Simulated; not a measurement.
# How the conductance of NiSi2/Si/NiSi2 changes with thickness, part 6 of 6

Aim: the conductance of NiSi2/Si/NiSi2 junctions as the barrier thickens. Both electrodes are NiSi2 fluorite(111) turned by 180 degrees (type B); the barrier is Si diamond(111) (whole bilayers). In the first transport cell, after relaxation, the nearest pair of electrode and barrier is Si–Si at 2.37 Å, along the normal, at the lower face and Si–Si at 2.37 Å, along the normal, at the upper one. All share a net of side 3.84 Å, which strains the lower electrode by +0.0 % and the barrier by -0.7 %, against typed lattice constants near PBE's. The first steps treat the bulk electrodes alone.

PBE DFT, plane waves, PAW files (the session's first sound run).

So far, transmission at the Fermi level (a spin, zone mean): step 4 (the open system: T(E)) 0.127; step 5 (conductance, atomic planes in the barrier 4, gap between the electrodes 8.71 Å) 0.152; step 6 (conductance, 56 atoms) 0.0880; step 7 (conductance, atomic planes in the barrier 8, gap between the electrodes 15.06 Å) 0.0460; step 8 (conductance, atomic planes in the barrier 12, gap between the electrodes 21.41 Å) 0.0145. Also channels of the lower lead: step 4 1.16; step 6 1.06.

### Step 9. Conductance on a fine mesh, atomic planes in the barrier 14, gap between the electrodes 24.59 Å

Level of this step: PBE DFT, plane waves, PAW files; ballistic transmission by layer matching between semi-infinite leads.

System of this step: NiSi2/Si/NiSi2. The cell holds 64 atoms: 48 Si and 16 Ni. Its edges and angles: a = 3.840 Å, b = 3.840 Å, c = 89.374 Å, α = 90.0°, β = 90.0°, γ = 120.0°. Regions: left electrode, 25 atoms (17 Si and 8 Ni); barrier, 14 atoms (14 Si); right electrode, 25 atoms (17 Si and 8 Ni). Vacuum lies along c.

Barrier layers are added or taken out in the middle, and the relaxed faces stay.

The input, input.yaml:

```yaml
crystal:
  lattice:
    - [3.84, 0.0, 0.0]
    - [-1.92, 3.3255375505, 0.0]
    - [0.0, 0.0, 89.3735707102]
  atoms:
    - { symbol: Si, position: [0.0, 0.0, 0.0783229309] }
    - { symbol: Si, position: [0.33333333, 0.66666667, 0.0957969685] }
    - { symbol: Ni, position: [0.0, 0.0, 0.1047539229] }
    - { symbol: Si, position: [0.66666667, 0.33333333, 0.1137108773] }
    - { symbol: Si, position: [0.0, 0.0, 0.1311849149] }
    - { symbol: Ni, position: [0.66666667, 0.33333333, 0.1401418693] }
    - { symbol: Si, position: [0.33333333, 0.66666667, 0.1490988237] }
    - { symbol: Si, position: [0.66666667, 0.33333333, 0.1665728613] }
    - { symbol: Ni, position: [0.33333333, 0.66666667, 0.1755298157] }
    - { symbol: Si, position: [0.0, 0.0, 0.1844867702] }
    - { symbol: Si, position: [0.33333333, 0.66666667, 0.2019608077] }
    - { symbol: Ni, position: [0.0, 0.0, 0.2109177622] }
    - { symbol: Si, position: [0.66666667, 0.33333333, 0.2198747166] }
    - { symbol: Si, position: [0.0, 0.0, 0.2373487542] }
    - { symbol: Ni, position: [0.66666667, 0.33333333, 0.2463057086] }
    - { symbol: Si, position: [0.33333333, 0.66666667, 0.255262663] }
    - { symbol: Si, position: [0.66666667, 0.33333333, 0.2727367006] }
    - { symbol: Ni, position: [0.33333333, 0.66666667, 0.281693655] }
    - { symbol: Si, position: [0.0, 0.0, 0.2906506094] }
    - { symbol: Si, position: [0.33333333, 0.66666667, 0.308124647] }
    - { symbol: Ni, position: [0.0, 0.0, 0.3170816014] }
    - { symbol: Si, position: [0.66666667, 0.33333333, 0.3260385559] }
    - { symbol: Si, position: [0.0, 0.0, 0.3435125935] }
    - { symbol: Ni, position: [0.66666667, 0.33333333, 0.3524695479] }
    - { symbol: Si, position: [0.33333333, 0.66666667, 0.3624383773] }
    - { symbol: Si, position: [0.33333333, 0.66666667, 0.3889761397] }
    - { symbol: Si, position: [0.66666667, 0.33333333, 0.3978840474] }
    - { symbol: Si, position: [0.66666667, 0.33333333, 0.4244025822] }
    - { symbol: Si, position: [0.0, 0.0, 0.433426702] }
    - { symbol: Si, position: [0.0, 0.0, 0.4599452224] }
    - { symbol: Si, position: [0.33333333, 0.66666667, 0.4689693422] }
    - { symbol: Si, position: [0.33333333, 0.66666667, 0.4954878626] }
    - { symbol: Si, position: [0.66666667, 0.33333333, 0.5045119824] }
    - { symbol: Si, position: [0.66666667, 0.33333333, 0.5310305028] }
    - { symbol: Si, position: [0.0, 0.0, 0.5400546226] }
    - { symbol: Si, position: [0.0, 0.0, 0.566573143] }
    - { symbol: Si, position: [0.33333333, 0.66666667, 0.5755972628] }
    - { symbol: Si, position: [0.33333333, 0.66666667, 0.6021157832] }
    - { symbol: Si, position: [0.66666667, 0.33333333, 0.6110237217] }
    - { symbol: Si, position: [0.66666667, 0.33333333, 0.6375615217] }
    - { symbol: Ni, position: [0.33333333, 0.66666667, 0.6475304521] }
    - { symbol: Si, position: [0.0, 0.0, 0.6564874065] }
    - { symbol: Si, position: [0.33333333, 0.66666667, 0.6739614441] }
    - { symbol: Ni, position: [0.0, 0.0, 0.6829183986] }
    - { symbol: Si, position: [0.66666667, 0.33333333, 0.691875353] }
    - { symbol: Si, position: [0.0, 0.0, 0.7093493906] }
    - { symbol: Ni, position: [0.66666667, 0.33333333, 0.718306345] }
    - { symbol: Si, position: [0.33333333, 0.66666667, 0.7272632994] }
    - { symbol: Si, position: [0.66666667, 0.33333333, 0.744737337] }
    - { symbol: Ni, position: [0.33333333, 0.66666667, 0.7536942914] }
    - { symbol: Si, position: [0.0, 0.0, 0.7626512458] }
    - { symbol: Si, position: [0.33333333, 0.66666667, 0.7801252834] }
    - { symbol: Ni, position: [0.0, 0.0, 0.7890822378] }
    - { symbol: Si, position: [0.66666667, 0.33333333, 0.7980391923] }
    - { symbol: Si, position: [0.0, 0.0, 0.8155132298] }
    - { symbol: Ni, position: [0.66666667, 0.33333333, 0.8244701843] }
    - { symbol: Si, position: [0.33333333, 0.66666667, 0.8334271387] }
    - { symbol: Si, position: [0.66666667, 0.33333333, 0.8509011763] }
    - { symbol: Ni, position: [0.33333333, 0.66666667, 0.8598581307] }
    - { symbol: Si, position: [0.0, 0.0, 0.8688150851] }
    - { symbol: Si, position: [0.33333333, 0.66666667, 0.8862891227] }
    - { symbol: Ni, position: [0.0, 0.0, 0.8952460771] }
    - { symbol: Si, position: [0.66666667, 0.33333333, 0.9042030315] }
    - { symbol: Si, position: [0.0, 0.0, 0.9216770691] }
kpoints:
  mp_grid: { grid: [8, 8, 1] }
scf:
  occupations: { method: fermi_dirac, width: 0.1 }
  max_iter: 150
hamiltonian:
  xc: pbe
output:
  transmission:
    kmesh: [24, 24]
    e_range: [-0.26, 0.27]
    de: 0.0375
    leads: [[10, 13], [50, 53]]
```

Launch:

```
$ dft run input.yaml --threads 8 --pin off --max-ram 24576MiB --backend cpu --events-out ev --progress --plain --runs-dir out
```

Numbers of over 12 decimals in the logs are rounded to 6 here.

Log:

```text
[...]
Crystal: 64 atoms, lattice volume = 1141.306 Å³
Basis set: ecut = 420 eV, 22211 PW (Γ)
Bands: 304, of which v1, the nominal top of the filled ones, is band 240 counted from 1 (239 counted from 0)
Symmetry: 12 space group operations
[...]
k-points: 10 of 64
[...]
channels       : 1.060764e0 a spin
[...]
slowest decay  : 0.0350 /Å at (0.2083, 0.1667)
[...]
filled         : 21.9 meV under the level at which it is neutral
    channels       : 1.060764e0 a spin
[...]
slowest decay  : 0.0350 /Å at (0.2083, 0.1667)
  junction   : crystal 0 to crystal 1, 20.43 to 68.94 Å
    transmission   : 9.851813e-3 a spin
[...]
resistance     : 1.4285e-1 Ω µm² beyond half of each lead's own
[key lines of the parts left out:]
SCF converged after 11 iterations
Free energy (F): -123968.315507 eV
Fermi energy:    8.248789 eV
```

Wall time 3.6 min (8 threads of Arm Neoverse V2, shared host); peak memory 14 GiB.

G = 6.9e12 S/m² (1/G = 0.144 Ω µm²), 0.65 times the step before of this kind, a change inside the error estimates. The largest error estimate is 609 %, from the leads' potential steps. In the worse lead the potential repeats within 7.3 meV, which the program lets pass, though it still puts 609 % of error on the junction's conductance through them.

### Step 10. Comparing the runs

Times are for 8 threads of Arm Neoverse V2, shared host. The series side by side:

```tsv
no.	gap between the electrodes (Å)	junction conductance (S/m²)	resistance-area product beyond the leads (Ω um²)	time	memory (GiB)
1	8.71	9.10e13	0.009405	2.5 min	10
2	11.88	5.26e13	0.01743	2.8 min	11
3	15.06	2.95e13	0.03233	3.1 min	12
4	21.41	1.07e13	0.09187	3.7 min	13
5	24.59	6.92e12	0.1429	3.6 min	14
```

The runs together. Table of transmission, zone mean by energy, zero at the Fermi level:

```tsv
energy (eV)	8.71	11.88	15.06	21.41	24.59
-0.260	0.141	0.0651	0.0359	0.0208	0.0104
-0.223	0.124	0.0729	0.0495	0.0327	0.0154
-0.185	0.120	0.105	0.0517	0.0213	0.00940
-0.147	0.143	0.0990	0.0658	0.0223	0.0121
-0.110	0.162	0.102	0.0571	0.0221	0.0135
-0.072	0.154	0.0931	0.0516	0.0213	0.0135
-0.035	0.169	0.0962	0.0607	0.0259	0.0125
0.003	0.152	0.0880	0.0460	0.0145	0.00985
0.040	0.139	0.0655	0.0351	0.0104	0.00622
0.077	0.120	0.0611	0.0324	0.0115	0.0138
0.115	0.124	0.0808	0.0462	0.00984	0.00456
0.152	0.139	0.0987	0.0450	0.00682	0.00334
0.190	0.154	0.0797	0.0351	0.00583	0.00275
0.228	0.162	0.0794	0.0339	0.00559	0.00247
0.265	0.156	0.0668	0.0292	0.00507	0.00218
```

### Step 11. Fit against thickness

This step: Fit of the logarithm of the conductance against the barrier's thickness, from PBE DFT, plane waves, PAW files.

No new run: the logarithm is fitted against the thickness.

Numbers from this step:

| Item | Value |
| --- | --- |
| decay constant of the conductance | 0.16 Å⁻¹ |
| r.m.s. misfit of ln G | 0.04 |

From the end points alone, β = ln(9.1e+13 / 6.92e+12) / 15.88 Å = 2.58 / 15.88 Å = 0.16 Å⁻¹. One end point carries an error estimate of 609 %; a factor of 7.1 on it would move β by 0.12 Å⁻¹.

### Step 12. Results

```
1/G at 8.71 Å gap : 0.0110 Ω um²
1/G at 24.6 Å gap : 0.144 Ω um²
decay constant β  : 0.16 Å⁻¹
```

**Reading.** A fit of ln G against d gives β = 0.16 Å⁻¹, and step by step the slopes are 0.17, 0.18, 0.16 and 0.14 Å⁻¹. They differ by more than a fifth, so the fit is an average; how much of this is a real bend and how much error of the runs wasn't traced. A transmission of 0.13 across 12 Å is too high for tunnelling deep in a gap, so the spacer works as a low barrier at best. The program's largest error estimate on these conductances is 609 %, from the leads' potential steps, in the run that gave 6.9e12 S/m², so that value may be off by a large factor, and what is derived from it shares the doubt. No spin-orbit coupling, phonons, disorder or image charges enter; the interfaces are ordered, one cell wide and lattice-matched by strain. Semilocal gaps are too small, which can bring a band edge of the barrier nearer to the Fermi level than it is.

[Logs are printed without paths, hosts, clocks, repeated set-up lines and the standing remarks that a program may print on its own settings, such as how far it seeks lower states.]

[Hosts, paths, dates, database ids (printed as entryN), source tags and the programs' standing remarks are cut or masked in the printed files.]
